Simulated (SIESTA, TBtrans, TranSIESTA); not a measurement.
# Green-function transport: Pt(111) with the stacking steps - + - + -

A study of how the conductance of Pt(111) with the stacking steps - + - + - changes with the level of theory. The current runs along the third cell vector; the first and last atoms are layers of the leads.

Method: PBE, numerical atomic orbitals (DZP), PseudoDojo norm-conserving files converted to PSML; other levels are named step by step, in the first sound run; inputs show where later runs differ, in SIESTA 5.4.2, TranSIESTA 5.4.2 and TBtrans 5.4.2.

### 1. The structure

The cell holds 18 atoms: 18 Pt. Its edges and angles: a = 2.807 Å, b = 2.807 Å, c = 41.257 Å, α = 90.0°, β = 90.0°, γ = 60.0°. Regions: left electrode layer, 3 atoms (3 Pt); scattering region, 12 atoms (12 Pt); right electrode layer, 3 atoms (3 Pt). The structure's axis is c.

Structure file:

```xyz
18
Lattice="2.8072 0.0000 0.0000 1.4036 2.4311 0.0000 0.0000 0.0000 41.2575" Properties=species:S:1:pos:R:3 pbc="T T T"
Pt    0.0000    0.0000    1.1460
Pt    1.4036    0.8104    3.4381
Pt    2.8072    1.6207    5.7302
Pt    0.0000    0.0000    8.0223
Pt    1.4036    0.8104   10.3144
Pt    2.8072    1.6207   12.6064
Pt    1.4036    0.8104   14.8985
Pt    2.8072    1.6207   17.1906
Pt    1.4036    0.8104   19.4827
Pt    2.8072    1.6207   21.7748
Pt    1.4036    0.8104   24.0668
Pt    2.8072    1.6207   26.3589
Pt    0.0000    0.0000   28.6510
Pt    1.4036    0.8104   30.9431
Pt    2.8072    1.6207   33.2352
Pt    0.0000    0.0000   35.5272
Pt    1.4036    0.8104   37.8193
Pt    2.8072    1.6207   40.1114
```

### 2. The electrode

First the electrode alone: a periodic run of one principal layer, saved for the self-energies. Its Fermi level is the reference for all that follows.

Contents of ELEC.fdf:

```
SystemLabel ELEC
NumberOfAtoms 3
NumberOfSpecies 1
%block ChemicalSpeciesLabel
  1 78 Pt
%endblock ChemicalSpeciesLabel
LatticeConstant 1.0 Ang
%block LatticeVectors
  2.807214 0.000000 0.000000
  1.403607 2.431119 0.000000
  0.000000 0.000000 6.876242
%endblock LatticeVectors
AtomicCoordinatesFormat Ang
%block AtomicCoordinatesAndAtomicSpecies
  0.000000 0.000000 1.146040 1
  1.403607 0.810373 3.438121 1
  2.807214 1.620746 5.730201 1
%endblock AtomicCoordinatesAndAtomicSpecies
XC.Functional GGA
XC.Authors PBE
PAO.BasisSize DZP
PAO.EnergyShift 0.01 Ry
PAO.SplitNorm 0.15
Mesh.Cutoff 300 Ry
ElectronicTemperature 300 K
Spin non-polarized
MaxSCFIterations 200
SCF.MustConverge true
SCF.DM.Tolerance 0.0001
SCF.H.Tolerance 0.001 eV
SCF.Mixer.Method Pulay
SCF.Mixer.Weight 0.05
SCF.Mixer.History 10
WriteMullikenPop 1
%block kgrid.MonkhorstPack
  10 0 0 0.0
  0 10 0 0.0
  0 0 14 0.0
%endblock kgrid.MonkhorstPack
Diag.ParallelOverK true
TS.HS.Save true
TS.DE.Save true
```

Run with:

```bash
OMP_NUM_THREADS=1 mpirun -n 4 siesta ELEC.fdf > dzp.lead.out
```

The log of the run:

```text
[set-up: chosen lines alone; mixer, timer, moment and ruler lines and repeats of a warning are left out throughout]
                           *  WELCOME TO SIESTA  *
reinit: Reading from file ELEC.fdf
reinit: System Label: ELEC
Semicore shell(s) with  8 electrons included in the valence for Pt
%block PAO.Basis                 # Define Basis set
# WARNING: This information might be incomplete!
Pt                    5                    # Species label, number of l-shells
 n=5   0   1                         # n, l, Nzeta
   2.496
   1.000
 n=6   0   2                         # n, l, Nzeta
   6.393      4.658
   1.000      1.000
 n=5   1   1                         # n, l, Nzeta
   2.949
   1.000
 n=6   1   1                         # n, l, Nzeta
   6.393
   1.000
 n=5   2   2                         # n, l, Nzeta
   4.859      3.270
   1.000      1.000
%endblock PAO.Basis
siesta: System type = bulk
initatomlists: Number of atoms, orbitals, and projectors:      3    57    96
redata: Spin configuration                          = none
redata: Mesh Cutoff                                 =   300.0000 Ry
redata: Max. number of SCF Iter                     =      200
Total number of electrons:    54.000000
siesta: k-grid: Number of k-points = 760
Attempting to read DM from file... Failed...
InitMesh: MESH = 30 x 30 x 72 = 64800
InitMesh: Mesh cutoff (required, used) =   300.000   303.015 Ry
[...]
iscf     Eharris(eV)        E_KS(eV)     FreeEng(eV)     dDmax    Ef(eV) dHmax(eV)
   scf:    1   -10639.025993   -10650.736372   -10650.747019  1.023445  0.455549  9.499371
   scf:    2   -10653.330022   -10652.052214   -10652.062899  0.077589  0.201280  8.519301
   scf:    3   -10659.811767   -10657.428027   -10657.440196  0.589295 -2.031822  0.131422
   scf:    4   -10657.430746   -10657.431463   -10657.443515  0.017671 -1.957826  0.176178
   scf:    5   -10657.433207   -10657.432494   -10657.444636  0.011340 -2.027985  0.036030
   scf:    6   -10657.432469   -10657.432482   -10657.444622  0.000688 -2.023915  0.042425
   scf:    7   -10657.432508   -10657.432509   -10657.444699  0.002559 -2.039741  0.004994
   scf:    8   -10657.432510   -10657.432509   -10657.444699  0.000017 -2.039779  0.004961
   scf:    9   -10657.432507   -10657.432509   -10657.444700  0.000347 -2.042224  0.000069
mix: Pulay -- inversion failed, > SVD [rank/size] 4 / 8
   scf:   10   -10657.432509   -10657.432509   -10657.444700  0.000005 -2.042193  0.000004
SCF Convergence by DM+H criterion
max |DM_out - DM_in|         :     0.0000048059
max |H_out - H_in|      (eV) :     0.0000035567
SCF cycle converged after 10 iterations
[...]
siesta: E_KS(eV) =           -10657.4325
[...]
Max    0.000008    constrained
[...]
siesta: Final energy (eV):
siesta:  Band Struct. =   -1751.852910
siesta:       Kinetic =    3038.155146
siesta:       Hartree =    1595.820461
siesta:         Edftu =       0.000000
siesta:       Eso     =       0.000000
siesta:    Ext. field =       0.000000
siesta:         Exch. =   -1821.012935
siesta:         Corr. =    -117.728332
siesta:     Bulk bias =       0.000000
siesta:   Exch.-corr. =   -1938.741267
siesta:  Ion-electron =   -6591.899805
siesta:       Ion-ion =   -6760.767043
siesta:       Ekinion =       0.000000
siesta: D3 dispersion =       0.000000
siesta:         Total =  -10657.432509
siesta:         Fermi =      -2.042193
[...]
WARNING: BASIS_ENTHALPY and BASIS_HARRIS_ENTHALPY files are deprecated. They will be removed in future releases.
[...]
Mulliken Atomic Populations:
Atom #   charge [q] valence [e]  Species
     1     0.000000   18.000000  Pt
     2    -0.000000   18.000000  Pt
     3     0.000000   18.000000  Pt
--------------------
 Total     0.000000
[...]
Job completed
Job completed
```

Wall time 7.7 s (4 MPI ranks of Arm Neoverse V2, shared host); peak memory 0.65 GiB.

This step gave:

| Quantity | Value |
| --- | --- |
| free energy | -10657.4447 eV |
| Fermi energy | -2.042 eV |
| orbitals | 57 |
| largest coupling past the next principal layer | 0 eV |

SIESTA lists orbital radii in bohr. The longest on the lead's atoms, 6.39 bohr, is 3.38 Å, so two such orbitals overlap up to 6.77 Å; the nearest atoms of layers two apart are 9.31 Å apart. The projectors of the pseudopotentials let the Hamiltonian reach a little farther than the overlap.

The open system couples each principal layer to its neighbours alone. The stored Hamiltonian has no element past the next layer.

### 3. The junction at zero bias, case PBE, DZP

This step: PBE, numerical atomic orbitals (DZP), PseudoDojo norm-conserving files converted to PSML; open system by non-equilibrium Green functions (TranSIESTA 5.4.2).

Now the junction itself. A periodic cycle gives a start, then the density is found from Green functions with open boundaries, summed on a complex contour that starts below the deepest valence shell.

Contents of DEV.fdf:

```
SystemLabel DEV
NumberOfAtoms 18
NumberOfSpecies 1
%block ChemicalSpeciesLabel
  1 78 Pt
%endblock ChemicalSpeciesLabel
LatticeConstant 1.0 Ang
%block LatticeVectors
  2.807214 0.000000 0.000000
  1.403607 2.431119 0.000000
  0.000000 0.000000 41.257450
%endblock LatticeVectors
AtomicCoordinatesFormat Ang
%block AtomicCoordinatesAndAtomicSpecies
  0.000000 0.000000 1.146040 1
  1.403607 0.810373 3.438121 1
  2.807214 1.620746 5.730201 1
  0.000000 0.000000 8.022282 1
  1.403607 0.810373 10.314363 1
  2.807214 1.620746 12.606443 1
  1.403607 0.810373 14.898524 1
  2.807214 1.620746 17.190604 1
  1.403607 0.810373 19.482685 1
  2.807214 1.620746 21.774765 1
  1.403607 0.810373 24.066846 1
  2.807214 1.620746 26.358927 1
  0.000000 0.000000 28.651007 1
  1.403607 0.810373 30.943088 1
  2.807214 1.620746 33.235168 1
  0.000000 0.000000 35.527249 1
  1.403607 0.810373 37.819329 1
  2.807214 1.620746 40.111410 1
%endblock AtomicCoordinatesAndAtomicSpecies
XC.Functional GGA
XC.Authors PBE
PAO.BasisSize DZP
PAO.EnergyShift 0.01 Ry
PAO.SplitNorm 0.15
Mesh.Cutoff 300 Ry
ElectronicTemperature 300 K
Spin non-polarized
MaxSCFIterations 200
SCF.MustConverge true
SCF.DM.Tolerance 0.002
SCF.H.Tolerance 0.03 eV
TS.SCF.DM.Tolerance 0.0001
TS.SCF.H.Tolerance 2.205e-04 Ry
SCF.Mixer.Method Pulay
SCF.Mixer.Weight 0.05
SCF.Mixer.History 10
WriteMullikenPop 1
%block kgrid.MonkhorstPack
  10 0 0 0.0
  0 10 0 0.0
  0 0 2 0.0
%endblock kgrid.MonkhorstPack
%block TS.Elecs
  Left
  Right
%endblock TS.Elecs
%block TS.Elec.Left
  HS ELEC.TSHS
  DM-init bulk
  chemical-potential Left
  semi-inf-direction -A3
  electrode-position 1
  bulk true
  Eta 0.0001 eV
  Out-of-core true
  tbt.Out-of-core false
%endblock TS.Elec.Left
%block TS.Elec.Right
  HS ELEC.TSHS
  DM-init bulk
  chemical-potential Right
  semi-inf-direction +A3
  electrode-position end -1
  bulk true
  Eta 0.0001 eV
  Out-of-core true
  tbt.Out-of-core false
%endblock TS.Elec.Right
%block TS.ChemPots
  Left
  Right
%endblock TS.ChemPots
%block TS.ChemPot.Left
  mu V/2
  contour.eq
    begin
      C-Left
      T-Left
    end
%endblock TS.ChemPot.Left
%block TS.Contour.C-Left
  part circle
  from -120.0 eV + V/2 to -10 kT + V/2
  points 40
  method g-legendre
%endblock TS.Contour.C-Left
%block TS.Contour.T-Left
  part tail
  from prev to inf
  points 10
  method g-fermi
%endblock TS.Contour.T-Left
%block TS.ChemPot.Right
  mu -V/2
  contour.eq
    begin
      C-Right
      T-Right
    end
%endblock TS.ChemPot.Right
%block TS.Contour.C-Right
  part circle
  from -120.0 eV - V/2 to -10 kT - V/2
  points 40
  method g-legendre
%endblock TS.Contour.C-Right
%block TS.Contour.T-Right
  part tail
  from prev to inf
  points 10
  method g-fermi
%endblock TS.Contour.T-Right
TS.Elecs.Neglect.Principal true
TS.Contours.Eq.Pole 2.5 eV
%block TS.Contours.nEq
  neq
%endblock TS.Contours.nEq
%block TS.Contour.nEq.neq
  part line
  from -|V|/2 - 5 kT to |V|/2 + 5 kT
  delta 0.02 eV
  method mid-rule
%endblock TS.Contour.nEq.neq
Diag.ParallelOverK true
SaveElectrostaticPotential true
DM.UseSaveDM true
SolutionMethod transiesta
TS.Voltage 0 eV
TS.SCF.dQ.Converge false
TS.Contours.nEq.Eta 0.005 eV
```

Run with:

```bash
OMP_NUM_THREADS=1 mpirun -n 4 siesta DEV.fdf > dzp.scf0.out
```

The log of the run:

```text
[set-up: chosen lines alone; mixer, timer, moment and ruler lines and repeats of a warning are left out throughout]
                           *  WELCOME TO SIESTA  *
reinit: Reading from file DEV.fdf
reinit: System Label: DEV
Semicore shell(s) with  8 electrons included in the valence for Pt
# WARNING: This information might be incomplete!
siesta: System type = bulk
initatomlists: Number of atoms, orbitals, and projectors:     18   342   576
redata: Spin configuration                          = none
redata: Mesh Cutoff                                 =   300.0000 Ry
redata: Max. number of SCF Iter                     =      200
Total number of electrons:   324.000000
siesta: k-grid: Number of k-points = 116
Electrode: Left has very few k-points in the semi-infinite direction, at least 20 is recommended.
ts: Voltage                                         =    0.0000 Volts
ts: Electronic temperature                          =  300.000000 K
ts: Solution method                                 =    BTD
ts:           >> Electrodes <<
ts: >> Left
ts:   Semi-infinite direction for electrode         = negative wrt. E3
ts:   Chemical shift                                =    0.000000 eV
ts:   Electronic temperature                        =  300.000000 K
ts:   Bulk H, S in electrode region                 =    T
ts: >> Right
ts:   Semi-infinite direction for electrode         = positive wrt. E3
ts:   Chemical shift                                =    0.000000 eV
ts:   Electronic temperature                        =  300.000000 K
ts:   Bulk H, S in electrode region                 =    T
ts:            >> Residual contour <<
ts:    Number of poles                              =   16
ts:          >> Equilibrium contour <<
 Left principal cell is perfect!
 Right principal cell is perfect!
Attempting to read DM, EDM from TSDE file... Failed...
Attempting to read DM from file... Failed...
transiesta: Initialization run using siesta
InitMesh: MESH = 30 x 30 x 432 = 388800
InitMesh: Mesh cutoff (required, used) =   300.000   303.015 Ry
[...]
iscf     Eharris(eV)        E_KS(eV)     FreeEng(eV)     dDmax    Ef(eV) dHmax(eV)
   scf:    1   -63828.245082   -63902.262298   -63902.332876  1.025393  0.445021 24.821351
   scf:    2   -56662.746525   -61538.369648   -61538.405629  0.507887  0.742568995.458362
   scf:    3   -64639.246469   -63477.200091   -63477.276209  0.227754  0.245444432.752639
   scf:    4   -63991.405405   -63858.413171   -63858.488233  0.217344  0.008162140.643402
   scf:    5   -60309.522751   -62872.867590   -62872.927306  0.560646 -2.364912657.175506
   scf:    6   -60937.193912   -61979.723558   -61979.774372  0.178302 -3.448475882.093946
   scf:    7   -62293.671857   -62141.406692   -62141.459639  0.051438 -3.626797858.336197
   scf:    8   -62703.254270   -62431.254131   -62431.314128  0.042856 -3.641934779.952441
   scf:    9   -64277.385466   -63525.217771   -63525.295083  0.103676 -3.455609416.823189
   scf:   10   -63560.561179   -63543.019983   -63543.097653  0.005122 -3.431756406.373898
   scf:   11   -63611.924500   -63577.899818   -63577.978333  0.011399 -3.429231387.234395
   scf:   12   -63518.891360   -63892.044168   -63892.127638  0.177809 -3.153894151.573562
   scf:   13   -63949.969670   -63925.073483   -63925.155923  0.033496 -3.147922 92.150127
   scf:   14   -63950.210836   -63942.524768   -63942.605132  0.038235 -3.183542 26.859125
   scf:   15   -63944.005855   -63943.335005   -63943.415216  0.004243 -3.186995 19.059708
   scf:   16   -63942.544779   -63943.960921   -63944.041100  0.013183 -3.206939 10.456120
   scf:   17   -63943.720839   -63943.846167   -63943.926359  0.001706 -3.205180 12.539975
   scf:   18   -63934.559492   -63941.657369   -63941.739081  0.024908 -3.204433 33.716004
   scf:   19   -63944.376642   -63944.221259   -63944.301776  0.016177 -3.221791  1.482327
   scf:   20   -63944.100537   -63944.178620   -63944.259947  0.004946 -3.258257  4.599918
   scf:   21   -63944.237597   -63944.213314   -63944.294730  0.001600 -3.275970  2.432933
   scf:   22   -63944.225864   -63944.227867   -63944.309363  0.002499 -3.292481  0.128271
   scf:   23   -63944.227732   -63944.227912   -63944.309421  0.000355 -3.290485  0.208415
   scf:   24   -63944.227943   -63944.227930   -63944.309451  0.000083 -3.291831  0.172294
[... further lines left out ...]
ts-q:   215.522    53.522     0.478    53.522     0.477 -0.686E-03
ts-scf:   19   -71306.080938   -71305.970234   -71305.970234  0.002613 -3.295792  0.104338
ts-q:   215.523    53.522     0.479    53.522     0.477  0.176E-02
ts-scf:   20   -71306.162176   -71306.064759   -71306.064759  0.001705 -3.295792  0.055934
ts-q:   215.523    53.522     0.479    53.522     0.477  0.160E-02
ts-scf:   21   -71306.062841   -71306.063904   -71306.063904  0.000096 -3.295792  0.049736
ts-q:   215.522    53.522     0.479    53.522     0.477  0.692E-03
ts-scf:   22   -71306.084978   -71306.075020   -71306.075020  0.000585 -3.295792  0.018222
ts-q:   215.522    53.522     0.479    53.522     0.477  0.922E-03
ts-scf:   23   -71306.087762   -71306.081249   -71306.081249  0.000440 -3.295792  0.015431
ts-q:   215.522    53.522     0.479    53.522     0.477  0.975E-03
ts-scf:   24   -71306.084478   -71306.082831   -71306.082831  0.000158 -3.295792  0.012875
ts-q:   215.522    53.522     0.479    53.522     0.477  0.690E-03
ts-scf:   25   -71306.114572   -71306.098881   -71306.098881  0.000847 -3.295792  0.008295
ts-q:   215.523    53.522     0.478    53.522     0.477  0.799E-03
ts-scf:   26   -71306.080992   -71306.089868   -71306.089868  0.000216 -3.295792  0.003818
ts-q:   215.523    53.522     0.478    53.522     0.477  0.626E-03
ts-scf:   27   -71306.069847   -71306.079967   -71306.079967  0.000159 -3.295792  0.005806
ts-q:   215.523    53.522     0.478    53.522     0.477  0.671E-03
ts-scf:   28   -71306.095734   -71306.087822   -71306.087822  0.000264 -3.295792  0.002100
ts-q:   215.523    53.522     0.478    53.522     0.477  0.779E-03
ts-scf:   29   -71306.079205   -71306.083446   -71306.083446  0.000139 -3.295792  0.002817
ts-q:   215.523    53.522     0.478    53.522     0.477  0.813E-03
ts-scf:   30   -71306.076898   -71306.080151   -71306.080151  0.000078 -3.295792  0.001447
SCF Convergence by DM+H criterion
max |DM_out - DM_in|         :     0.0000779957
max |H_out - H_in|      (eV) :     0.0014470136
     Q(TS) - Q(dev)          :     0.0008128961
SCF cycle converged after 30 iterations
[...]
siesta: E_KS(eV) =           -63944.2587
[...]
Max    0.272096    constrained
[...]
Max    0.161443    constrained
[...]
transiesta: Charge distribution, target =    324.00000
Total charge                  [Q]  :    324.00081
Device                        [D]  :    215.52263
Left                          [E1] :    53.52241
Left                 / device [C1] :     0.47845
Right                         [E2] :    53.52241
Right                / device [C2] :     0.47733
Other                         [O]  :      0.47759
Excess charge                [dQ]  :  8.12896E-04
[...]
siesta: Final energy (eV):
siesta:  Band Struct. =  -10914.508912
siesta:       Kinetic =   18231.085750
siesta:       Hartree =    9171.913976
siesta:         Edftu =       0.000000
siesta:       Eso     =       0.000000
siesta:    Ext. field =       0.000000
siesta:         Exch. =  -10926.369352
siesta:         Corr. =    -706.374963
siesta:     Bulk bias =       0.000000
siesta:   Exch.-corr. =  -11632.744315
siesta:  Ion-electron =  -39150.551622
siesta:       Ion-ion =  -40563.962493
siesta:       Ekinion =       0.000000
siesta: D3 dispersion =       0.000000
siesta:         Total =  -63944.258704
ts:         E-dN  =       0.000000
ts:     Band Stru =   -7276.651009
ts:       Kinetic =   12161.855168
ts:      Ion-elec =  -40443.142486
ts:         Total =  -71306.080151
siesta:         Fermi =      -3.295792
siesta: Atomic forces (eV/Ang):
siesta:      1   -0.000000   -0.000000    0.000338
siesta:      2   -0.000000    0.000000    0.002464
siesta:      3   -0.000004   -0.000002    0.272096
siesta:      4   -0.000003   -0.000002   -0.010423
siesta:      5   -0.000003   -0.000002   -0.150420
siesta:      6    0.000013    0.000008   -0.161443
siesta:      7   -0.000015   -0.000009   -0.015609
siesta:      8    0.000014    0.000009    0.011100
siesta:      9   -0.000014   -0.000009   -0.011229
siesta:     10    0.000014    0.000009    0.015594
siesta:     11   -0.000013   -0.000008    0.161402
siesta:     12    0.000003    0.000002    0.149937
siesta:     13    0.000004    0.000003   -0.024916
siesta:     14    0.000001    0.000000   -0.010454
siesta:     15    0.000003    0.000002    0.018773
siesta:     16   -0.000000   -0.000000   -0.241339
siesta:     17   -0.000000    0.000000   -0.005745
siesta:     18    0.000000   -0.000000   -0.000133
siesta: ----------------------------------------
siesta:    Tot   -0.000000   -0.000000   -0.000006
[...]
WARNING: BASIS_ENTHALPY and BASIS_HARRIS_ENTHALPY files are deprecated. They will be removed in future releases.
[...]
Mulliken Atomic Populations:
Atom #   charge [q] valence [e]  Species
     1     0.000000   18.000000  Pt
     2     0.000013   17.999987  Pt
     3    -0.000442   18.000442  Pt
     4     0.000055   17.999945  Pt
     5     0.005965   17.994035  Pt
     6    -0.005570   18.005570  Pt
     7    -0.000180   18.000180  Pt
     8    -0.000216   18.000216  Pt
     9    -0.000210   18.000210  Pt
    10    -0.000177   18.000177  Pt
    11    -0.005560   18.005560  Pt
    12     0.005931   17.994069  Pt
    13    -0.000250   18.000250  Pt
    14    -0.000107   18.000107  Pt
    15    -0.000198   18.000198  Pt
    16     0.000134   17.999866  Pt
    17    -0.000001   18.000001  Pt
    18     0.000000   18.000000  Pt
--------------------
 Total    -0.000813
[...]
Job completed
Job completed
```

It took 4.3 min on 4 MPI ranks; peak memory 0.96 GiB.

Numbers from this step:

```yaml
orbitals: 342
excess_charge_of_the_open_region: 8.13e-4 e
```

The open region is not held to a fixed charge; it ends 8.1e-4 electron over neutrality, which is small.

(Continued in part 2 of 3.)

[Logs are printed without paths, hosts, clocks, repeated set-up lines and the standing remarks that a program may print on its own settings, such as how far it seeks lower states.]

[Hosts, paths, dates, database ids (printed as entryN), source tags and the programs' standing remarks are cut or masked in the printed files.]

[The hand estimate by Mott's formula is printed only where it lies within 25 % of the full integral.]
